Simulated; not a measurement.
**Decaying states in the gap of CsKLiTlF6**

Wanted: the relaxed cell of CsKLiTlF6, its band edges and its decay constants. It is built by putting Cs for part of the K in the K2LiTlF6 structure of space group Fm-3m, with the volume rescaled by atomic radii. The parent structure comes from the Materials Project.

Calculated with an electronic-structure code; LDA DFT, plane waves, PAW files, in the first sound run; inputs show where later runs differ.

The structure was built from a prototype and need not be the compound's stable phase.

### 1. Set-up

The structure is cubic, space group F-43m (No. 216). Conventional cell: a = 8.795 Å, b = 8.795 Å, c = 8.795 Å, α = 90.00°, β = 90.00°, γ = 90.00°. Nearest to Cs lie 12 F at 3.11 Å. Nearest to K lie 12 F at 3.11 Å. Nearest to Li lie 6 F at 2.14 Å. Nearest to Tl lie 6 F at 2.26 Å. Nearest to F lie 1 Li at 2.14 Å and 1 Tl at 2.26 Å and 2 K at 3.11 Å and 2 Cs at 3.11 Å. It derives from K2LiTlF6. Cs for part of the K in the K2LiTlF6 structure of space group Fm-3m. Farther neighbours and most contacts between anions are not listed.

### 2. Relaxing the new crystal

The substituted atoms don't fit the parent's cell, so cell and atoms relax together. A small smearing keeps the run stable in case the gap closes on the way.

input.yaml reads:

```yaml
crystal:
  lattice:
    - [0.0, 4.397279839, 4.397279839]
    - [4.397279839, 0.0, 4.397279839]
    - [4.397279839, 4.397279839, 0.0]
  atoms:
    - { symbol: Cs, position: [0.75, 0.75, 0.75] }
    - { symbol: K, position: [0.25, 0.25, 0.25] }
    - { symbol: Li, position: [0.5, 0.5, 0.5] }
    - { symbol: Tl, position: [0.0, 0.0, 0.0] }
    - { symbol: F, position: [0.743275, 0.256725, 0.256725] }
    - { symbol: F, position: [0.256725, 0.256725, 0.743275] }
    - { symbol: F, position: [0.256725, 0.743275, 0.743275] }
    - { symbol: F, position: [0.256725, 0.743275, 0.256725] }
    - { symbol: F, position: [0.743275, 0.256725, 0.743275] }
    - { symbol: F, position: [0.743275, 0.743275, 0.256725] }
kpoints:
  mp_grid: { grid: [4, 4, 4] }
scf:
  occupations: { method: gaussian, width: 0.03 }
hamiltonian:
  xc: lda
output:
  forces: true
  stress: true
relax:
  f_tol: 0.02
  max_steps: 60
  cell: {}
```

Launch:

```console
> dft run input.yaml --threads 2 --pin off --max-ram 4096MiB --backend cpu --events-out ev --progress --plain --runs-dir out
```

Numbers of over 12 decimals in the logs are rounded to 6 here.

The program printed:

```text
Engine: dft, aarch64-unknown-linux-gnu
Pseudopotentials: kind: paw
Pseudopotential: Cs, paw, valence charge 9, recommended cutoff 420 eV (normal), Cs.paw
Pseudopotential: K, paw, valence charge 9, recommended cutoff 420 eV (normal), K.paw
Pseudopotential: Li, paw, valence charge 3, recommended cutoff 420 eV (normal), Li.paw
Pseudopotential: Tl, paw, valence charge 13, recommended cutoff 420 eV (normal), Tl.paw
Pseudopotential: F, paw, valence charge 7, recommended cutoff 420 eV (normal), F.paw
Functional definition: SPW92
  exchange = slater_x
  correlation = pw_c
Crystal: 10 atoms, lattice volume = 170.052 Å³
Basis set: ecut = 420 eV, 3287 PW (Γ)
Bands: 48, of which v1, the nominal top of the filled ones, is band 38 counted from 1 (37 counted from 0)
Symmetry: 24 space group operations
Space group: F-43m (ITA 216), of the structure as read, at distance tolerance 5.5e-5 Å
k-points: 8 of 64 (time reversal used)
Non-local potential: Cs, projectors of the file, l = 0: 3, l = 1: 2, l = 2: 2, l = 3: 2
Non-local potential: K, projectors of the file, l = 0: 3, l = 1: 2, l = 2: 2
Non-local potential: Li, projectors of the file, l = 0: 3, l = 1: 2, l = 2: 1
Non-local potential: Tl, projectors of the file, l = 0: 2, l = 1: 2, l = 2: 2, l = 3: 1
Non-local potential: F, projectors of the file, l = 0: 2, l = 1: 2, l = 2: 1
PAW form: soft (Blöchl's): semilocal exchange-correlation on the pseudo side does not see the compensation charge
PAW frozen core: Cs, regenerated for the run's functional, and the local potential with it (the file was generated under x = pbe(κ = 0.804, μ = 0.219515), c = pbe(β = 0.066725))
PAW frozen core: K, regenerated for the run's functional, and the local potential with it (the file was generated under x = pbe(κ = 0.804, μ = 0.219515), c = pbe(β = 0.066725))
PAW frozen core: Tl, regenerated for the run's functional, and the local potential with it (the file was generated under x = pbe(κ = 0.804, μ = 0.219515), c = pbe(β = 0.066725))
PAW frozen core: F, regenerated for the run's functional, and the local potential with it (the file was generated under x = pbe(κ = 0.804, μ = 0.219515), c = pbe(β = 0.066725))
PAW one-centre angular grid: Cs, 194 points (default); XC on 64 Gauss nodes
PAW one-centre angular grid: K, 110 points (default); XC on 64 Gauss nodes
PAW one-centre angular grid: Li, 110 points (default); XC on 64 Gauss nodes
PAW one-centre angular grid: Tl, 590 points (default); XC on 64 Gauss nodes
PAW one-centre angular grid: F, 110 points (default); XC on 64 Gauss nodes
Initial density: superposition of atomic densities (neutral atoms: chi_scale 0, normalization atom), corrected by the library's trained network
Initial wavefunctions: pseudopotential atomic-orbital guess
Functional: x = slater, c = lda
SCF iter   1: F=—  HF=-23119.530804 eV  |F-HF|=—  |Δ(HF+E_count)|=         —  Δρ=1.70e-2  dr2=3.63e-1  ethr=1.77e-3  ⟨swp⟩=7.8  Hψ=1642  notcnv=0  defer=11
preconditioner: auto → Resta (q_TF=auto, 2.386 Å⁻¹)  ε∞=3.5  [insulator: Δε(μ)=2.739 eV  Ē_g=15.431 eV  σ=0.030 eV  W_gap=1.00  n_scr=50 (ndim 8)  ℏωp=24.2 eV  f_vac=0.053  D(μ)=0.00/eV (n_scr^D=0)  ε∞_Penn≈3.5]
SCF iter   2: F=—  HF=-23119.434059 eV  |F-HF|=—  |Δ(HF+E_count)|=   9.67e-2  Δρ=5.53e-3  dr2=2.02e-2  ethr=4.78e-4  ⟨swp⟩=2.6  Hψ=759  notcnv=0  defer=36
SCF iter   3: F=—  HF=-23119.427770 eV  |F-HF|=—  |Δ(HF+E_count)|=   6.29e-3  Δρ=1.85e-3  dr2=3.80e-3  ethr=2.66e-5  ⟨swp⟩=2.0  Hψ=546  notcnv=0  defer=36
SCF iter   4: F=—  HF=-23119.426652 eV  |F-HF|=—  |Δ(HF+E_count)|=   1.12e-3  Δρ=4.24e-4  dr2=2.26e-4  ethr=5.00e-6  ⟨swp⟩=2.0  Hψ=484  notcnv=0  defer=36
SCF iter   5: F=—  HF=-23119.426632 eV  |F-HF|=—  |Δ(HF+E_count)|=   1.99e-5  Δρ=5.58e-5  dr2=4.89e-6  ethr=2.98e-7  ⟨swp⟩=3.0  Hψ=674  notcnv=0  defer=36
SCF iter   6: F=—  HF=-23119.426758 eV  |F-HF|=—  |Δ(HF+E_count)|=   1.26e-4  Δρ=8.54e-6  dr2=1.53e-7  ethr=6.44e-9  ⟨swp⟩=2.0  Hψ=555  notcnv=0  defer=36
SCF iter   7: F=-23119.426758 eV  HF=-23119.426758 eV  |F-HF|=1.53e-9  |Δ(HF+E_count)|=   8.26e-8  Δρ=1.52e-6  dr2=8.87e-9  ethr=1.32e-10  ⟨swp⟩=4.0  Hψ=1092  notcnv=0
SCF 1 converged in 7 iterations: F = -23119.426758 eV  dr2 = 8.87e-9
  greatest PAW one-centre occupation: 1.000 electrons in one spin orbital (limit 2), on the Li atom at site 2 (counted from 0), in its partial waves of l = 0
relax step   1: F+E_penalty+E_count = -23119.42675787 eV  Δ(F+E_penalty+E_count) = +0.000e0 eV  max|allowed force component| = 7.728e-1 eV/Å  Δτ_max = 0.0000 Å  P = -7.572 GPa  Ω = 170.052 Å³  (7 SCF iters, dr2 threshold 1.00e-7 eV, accepted)
Crystal: 10 atoms, lattice volume = 147.410 Å³
Basis set: ecut = 420 eV, 2891 PW (Γ)
Initial density: handed on by an earlier stage of this run
Initial wavefunctions: those handed on with the density
iter 1 solved again at ethr=2.26e-4 eV; its pass at ethr=3.10e-3 eV (dr2=1.71e-1 eV) is discarded
SCF iter   1: F=—  HF=-23120.081729 eV  |F-HF|=—  |Δ(HF+E_count)|=         —  Δρ=1.35e-2  dr2=1.71e-1  ethr=2.26e-4  ⟨swp⟩=2.5  Hψ=1924  notcnv=0
preconditioner: auto → Resta (q_TF=auto, 2.443 Å⁻¹)  ε∞=3.4  [insulator: Δε(μ)=3.930 eV  Ē_g=16.916 eV  σ=0.030 eV  W_gap=1.00  n_scr=26 (ndim 8)  ℏωp=26.3 eV  f_vac=0.018  D(μ)=0.00/eV (n_scr^D=0)  ε∞_Penn≈3.4]
SCF iter   2: F=—  HF=-23120.025161 eV  |F-HF|=—  |Δ(HF+E_count)|=   5.66e-2  Δρ=7.03e-3  dr2=3.35e-2  ethr=2.24e-4  ⟨swp⟩=2.1  Hψ=674  notcnv=0
SCF iter   3: F=—  HF=-23120.012120 eV  |F-HF|=—  |Δ(HF+E_count)|=   1.30e-2  Δρ=2.16e-3  dr2=5.81e-3  ethr=4.41e-5  ⟨swp⟩=2.1  Hψ=683  notcnv=0  defer=3
SCF iter   4: F=—  HF=-23120.010322 eV  |F-HF|=—  |Δ(HF+E_count)|=   1.80e-3  Δρ=6.64e-4  dr2=5.09e-4  ethr=7.65e-6  ⟨swp⟩=2.0  Hψ=625  notcnv=0  defer=9
SCF iter   5: F=—  HF=-23120.010291 eV  |F-HF|=—  |Δ(HF+E_count)|=   3.07e-5  Δρ=1.44e-4  dr2=2.46e-5  ethr=6.70e-7  ⟨swp⟩=2.6  Hψ=731  notcnv=0  defer=9
SCF iter   6: F=-23120.010289 eV  HF=-23120.010289 eV  |F-HF|=8.78e-8  |Δ(HF+E_count)|=   1.33e-6  Δρ=1.59e-5  dr2=3.80e-7  ethr=1.32e-9  ⟨swp⟩=2.6  Hψ=1441  notcnv=0
SCF 2 converged in 6 iterations: F = -23120.010289 eV  dr2 = 3.80e-7
relax step   2: F+E_penalty+E_count = -23120.01028941 eV  Δ(F+E_penalty+E_count) = -5.835e-1 eV  max|allowed force component| = 7.631e-1 eV/Å  Δτ_max = 0.0444 Å  P = +2.664 GPa  Ω = 147.410 Å³  energy of the carried Pulay correction = +9.738e-2 eV  (6 SCF iters, dr2 threshold 1.00e-6 eV, accepted)
Crystal: 10 atoms, lattice volume = 150.369 Å³
iter 1 solved again at ethr=3.92e-5 eV; its pass at ethr=3.10e-3 eV (dr2=2.98e-2 eV) is discarded
SCF iter   1: F=—  HF=-23120.099990 eV  |F-HF|=—  |Δ(HF+E_count)|=         —  Δρ=8.40e-3  dr2=2.93e-2  ethr=3.92e-5  ⟨swp⟩=2.9  Hψ=1714  notcnv=0
preconditioner: auto → Resta (q_TF=auto, 2.435 Å⁻¹)  ε∞=3.4  [insulator: Δε(μ)=3.554 eV  Ē_g=16.725 eV  σ=0.030 eV  W_gap=1.00  n_scr=26 (ndim 8)  ℏωp=26.0 eV  f_vac=0.025  D(μ)=0.00/eV (n_scr^D=0)  ε∞_Penn≈3.4]
SCF iter   2: F=—  HF=-23120.092699 eV  |F-HF|=—  |Δ(HF+E_count)|=   7.29e-3  Δρ=4.01e-3  dr2=5.72e-3  ethr=3.86e-5  ⟨swp⟩=2.1  Hψ=598  notcnv=0
SCF iter   3: F=—  HF=-23120.091305 eV  |F-HF|=—  |Δ(HF+E_count)|=   1.39e-3  Δρ=1.36e-3  dr2=9.67e-4  ethr=7.52e-6  ⟨swp⟩=2.0  Hψ=608  notcnv=0
SCF iter   4: F=—  HF=-23120.091146 eV  |F-HF|=—  |Δ(HF+E_count)|=   1.59e-4  Δρ=2.05e-4  dr2=1.96e-5  ethr=1.27e-6  ⟨swp⟩=2.0  Hψ=654  notcnv=0
SCF iter   5: F=-23120.091144 eV  HF=-23120.091144 eV  |F-HF|=1.01e-7  |Δ(HF+E_count)|=   2.35e-6  Δρ=2.75e-5  dr2=9.99e-7  ethr=1.32e-9  ⟨swp⟩=2.8  Hψ=1480  notcnv=0
SCF 3 converged in 5 iterations: F = -23120.091144 eV  dr2 = 9.99e-7
relax step   3: F+E_penalty+E_count = -23120.09114394 eV  Δ(F+E_penalty+E_count) = -8.085e-2 eV  max|allowed force component| = 2.231e-2 eV/Å  Δτ_max = 0.0390 Å  P = -0.878 GPa  Ω = 150.369 Å³  energy of the carried Pulay correction = +8.387e-2 eV  (5 SCF iters, dr2 threshold 1.00e-6 eV, accepted)
[... from here on, the SCF cycles and remarks between the steps are left out ...]
relax step   4: F+E_penalty+E_count = -23120.10793458 eV  Δ(F+E_penalty+E_count) = -1.679e-2 eV  max|allowed force component| = 4.666e-3 eV/Å  Δτ_max = 0.0065 Å  P = -0.065 GPa  Ω = 148.075 Å³  energy of the carried Pulay correction = +9.432e-2 eV  (5 SCF iters, dr2 threshold 1.00e-6 eV, accepted)
relax step   5: F+E_penalty+E_count = -23120.10865684 eV  Δ(F+E_penalty+E_count) = -7.223e-4 eV  max|allowed force component| = 2.513e-4 eV/Å  Δτ_max = 0.0002 Å  P = +0.001 GPa  Ω = 147.923 Å³  energy of the carried Pulay correction = +9.501e-2 eV  (5 SCF iters, dr2 threshold 1.06e-8 eV, accepted)
relax step   6: F+E_penalty+E_count = -23120.06462985 eV  Δ(F+E_penalty+E_count) = +4.403e-2 eV  max|allowed force component| = 2.372e-4 eV/Å  Δτ_max = 0.0000 Å  P = -0.636 GPa  Ω = 147.923 Å³  stress off target by 6.36e-1 GPa  SCF on the basis re-selected at this cell (its energy is not comparable with the rows above)  (7 SCF iters)
relax step   7: F+E_penalty+E_count = -23120.07601339 eV  Δ(F+E_penalty+E_count) = -1.138e-2 eV  max|allowed force component| = 2.008e-3 eV/Å  Δτ_max = 0.0060 Å  P = +0.067 GPa  Ω = 146.101 Å³  energy of the carried Pulay correction = +8.064e-3 eV  (5 SCF iters, dr2 threshold 1.00e-6 eV, accepted)
relax step   8: F+E_penalty+E_count = -23120.07535975 eV  Δ(F+E_penalty+E_count) = +6.536e-4 eV  max|allowed force component| = 1.534e-4 eV/Å  Δτ_max = 0.0004 Å  P = -0.001 GPa  Ω = 146.258 Å³  energy of the carried Pulay correction = +7.381e-3 eV  (5 SCF iters, dr2 threshold 1.12e-8 eV, accepted)
relax step   9: F+E_penalty+E_count = -23120.06923129 eV  Δ(F+E_penalty+E_count) = +6.128e-3 eV  max|allowed force component| = 7.195e-5 eV/Å  Δτ_max = 0.0000 Å  P = -0.062 GPa  Ω = 146.258 Å³  stress off target by 6.20e-2 GPa  SCF on the basis re-selected at this cell (its energy is not comparable with the rows above)  (5 SCF iters)
relax step  10: F+E_penalty+E_count = -23120.06996306 eV  Δ(F+E_penalty+E_count) = -7.318e-4 eV  max|allowed force component| = 1.130e-4 eV/Å  Δτ_max = 0.0005 Å  P = -0.002 GPa  Ω = 146.100 Å³  energy of the carried Pulay correction = +6.999e-4 eV  (5 SCF iters, dr2 threshold 9.62e-9 eV, accepted)
iter 1 solved again at ethr=2.69e-7 eV; its pass at ethr=3.10e-3 eV (dr2=2.05e-4 eV) is discarded
SCF iter   1: F=—  HF=-23120.067771 eV  |F-HF|=—  |Δ(HF+E_count)|=         —  Δρ=4.02e-5  dr2=3.47e-7  ethr=2.69e-7  ⟨swp⟩=3.1  Hψ=2756  notcnv=0
preconditioner: auto → Resta (q_TF=auto, 2.447 Å⁻¹)  ε∞=3.5  [insulator: Δε(μ)=3.646 eV  Ē_g=16.868 eV  σ=0.030 eV  W_gap=1.00  n_scr=26 (ndim 8)  ℏωp=26.4 eV  f_vac=0.020  D(μ)=0.00/eV (n_scr^D=0)  ε∞_Penn≈3.5]
SCF iter   2: F=—  HF=-23120.067765 eV  |F-HF|=—  |Δ(HF+E_count)|=   6.09e-6  Δρ=1.72e-5  dr2=9.80e-8  ethr=4.57e-10  ⟨swp⟩=2.0  Hψ=672  notcnv=0
SCF iter   3: F=—  HF=-23120.067765 eV  |F-HF|=—  |Δ(HF+E_count)|=   1.04e-8  Δρ=7.95e-6  dr2=1.17e-8  ethr=1.29e-10  ⟨swp⟩=2.5  Hψ=559  notcnv=0
SCF iter   4: F=-23120.067765 eV  HF=-23120.067765 eV  |F-HF|=1.82e-11  |Δ(HF+E_count)|=  6.66e-10  Δρ=1.84e-7  dr2=3.03e-11  ethr=1.00e-12  ⟨swp⟩=3.0  Hψ=1588  notcnv=0
SCF 11 converged in 4 iterations: F = -23120.067765 eV  dr2 = 3.03e-11
relax step  11: F+E_penalty+E_count = -23120.06776518 eV  Δ(F+E_penalty+E_count) = +2.198e-3 eV  max|allowed force component| = 8.867e-5 eV/Å  Δτ_max = 0.0000 Å  P = -0.007 GPa  Ω = 146.100 Å³  stress off target by 7.26e-3 GPa  SCF on the basis re-selected at this cell (its energy is not comparable with the rows above)  (4 SCF iters)
basis re-selected at this cell: Δ(F+E_penalty+E_count) = +2.198e-3 eV, ΔP = -0.005 GPa vs the last step (what re-selecting the basis moved, of the pressure what is left beyond the Pulay correction that the steps carried, after the strain that the cell walked since its last selection, with what the two solves' SCF thresholds leave and, on support functions, any second-order correction that the steps lacked; it is no m [...]
SCF converged after 4 iterations
Free energy (F): -23120.067765 eV
Harris-Foulkes:  -23120.067765 eV  (|F-HF|=1.82e-11)
Internal energy: -23120.067765 eV  (E = F + TS)
E sigma→0 (E₀):  -23120.067765 eV
Fermi energy:    4.891561 eV
--- Per-component energies (eV) ---
  E_band       = -373.598380
  E_kinetic    = 1995.263496
  E_local      = -5269.034372  (includes V_loc(G=0)·N_el)
  E_nonlocal   = 794.134738
  E_hartree    = 1959.401949
  E_xc         = -1010.869009
  E_vxc        = -1050.603440  (∫ρ·V_xc dr)
  E_paw        = -16670.211523  (= ΣΔE_a)
  E_vpaw       = -762.174865  (= ΣTr[D̂ρ^β])
  E_aug_tail   = 0.012199  (compensation charges beyond the density's cutoff)
  E_ewald      = -4919.831250
  E_core_change = 1.066006  (= ΣΔE_core)
  E_smearing   = -0.000000  (= −TS)
  E_closure    = -0.000000  (closes the sum)
  Σ components = -23120.067765   (vs F -23120.067765, Δ=0.00e0)
--- Forces (eV/Å), atoms counted from 1 ---
  atom   1  Cs    -0.00000000     0.00000000     0.00000000
  atom   2  K      0.00000000    -0.00000000    -0.00000000
  atom   3  Li    -0.00000000     0.00000000     0.00000000
  atom   4  Tl     0.00000000    -0.00000000    -0.00000000
  atom   5  F      0.00008867    -0.00000000    -0.00000000
  atom   6  F      0.00000000    -0.00000000     0.00008867
  atom   7  F     -0.00008867    -0.00000000    -0.00000000
  atom   8  F      0.00000000     0.00008867     0.00000000
  atom   9  F      0.00000000    -0.00008867     0.00000000
  atom  10  F      0.00000000    -0.00000000    -0.00008867
  max |Σ_I F_I| component: 4.03e-18 eV/Å
--- Stress (GPa, compression-positive) ---
       -0.007265      -0.000000      -0.000000
       -0.000000      -0.007265       0.000000
       -0.000000       0.000000      -0.007265
  P = ⅓ Tr σ = -0.0073 GPa (-0.073 kbar)
--- Relaxed structure (8 steps of the walk, 8 accepted, 3 SCFs on fresh bases) ---
  F+E_penalty+E_count = -23120.06776518 eV   max|allowed force component| = 8.867e-5 eV/Å   (the final SCF, on the basis selected at the relaxed cell)
  cell:  # Å, volume = 146.1004 Å³
    - [0, 4.180297, 4.180297]
    - [4.180297, 0, 4.180297]
    - [4.180297, 4.180297, 0]
  atoms:
    - { symbol: Cs, position: [0.750000, 0.750000, 0.750000] }
    - { symbol: K, position: [0.25, 0.25, 0.25] }
    - { symbol: Li, position: [0.5, 0.5, 0.5] }
    - { symbol: Tl, position: [4.379557770686078e-19, -2.7707406304340634e-19, 0] }
    - { symbol: F, position: [0.742434, 0.257566, 0.257566] }
    - { symbol: F, position: [0.257566, 0.257566, 0.742434] }
    - { symbol: F, position: [0.257566, 0.742434, 0.742434] }
    - { symbol: F, position: [0.257566, 0.742434, 0.257566] }
    - { symbol: F, position: [0.742434, 0.257566, 0.742434] }
    - { symbol: F, position: [0.742434, 0.742434, 0.257566] }
```

The job ended after 24 s (2 threads of Arm Neoverse V2, shared host; peak memory 0.43 GiB).

Relaxation path:

| step | energy less that of the first step (eV) | largest force component (eV/Å) | pressure (GPa) | volume (Å³) |
| --- | --- | --- | --- | --- |
| 1 | 0.0000 | 0.7729 | -7.57 | 170.05 |
| 2 | -0.5835 | 0.7631 | 2.66 | 147.41 |
| 3 | -0.6644 | 0.0223 | -0.88 | 150.37 |
| 4 | -0.6812 | 0.0047 | -0.07 | 148.07 |
| 5 | -0.6819 | 0.0003 | 0.00 | 147.92 |
| 6* | -0.6379 | 0.0002 | -0.64 | 147.92 |
| 7 | -0.6493 | 0.0020 | 0.07 | 146.10 |
| 8 | -0.6486 | 0.0002 | 0.00 | 146.26 |
| 9* | -0.6425 | 0.0001 | -0.06 | 146.26 |
| 10 | -0.6432 | 0.0001 | 0.00 | 146.10 |
| 11* | -0.6410 | 0.0001 | -0.01 | 146.10 |

Relaxation steps marked * repeat the geometry before them on a plane-wave basis chosen anew for their cell, so energy and pressure can jump there.

Forces are held to the 24 operations that the run works with; a distortion that breaks them can't arise in this run.

| conventional cell, symmetrised | before | after | change |
| --- | --- | --- | --- |
| a (Å) | 8.795 | 8.361 | -4.9 % |
| b (Å) | 8.795 | 8.361 | -4.9 % |
| c (Å) | 8.795 | 8.361 | -4.9 % |
| volume (Å³/atom) | 17.01 | 14.61 | -14.1 % |

This step gave:

| Item | Value |
| --- | --- |
| free energy | -23120.0678 eV |
| Fermi energy | 4.892 eV |
| pressure | -0.007265 GPa |

The largest force component on a free atom ends at 8.9e-5 eV/Å.

(Part 1 of 3 ends here.)

[Logs are printed without paths, hosts, clocks, repeated set-up lines and the standing remarks that a program may print on its own settings, such as how far it seeks lower states.]

[Hosts, paths, dates, database ids (printed as entryN), source tags and the programs' standing remarks are cut or masked in the printed files.]
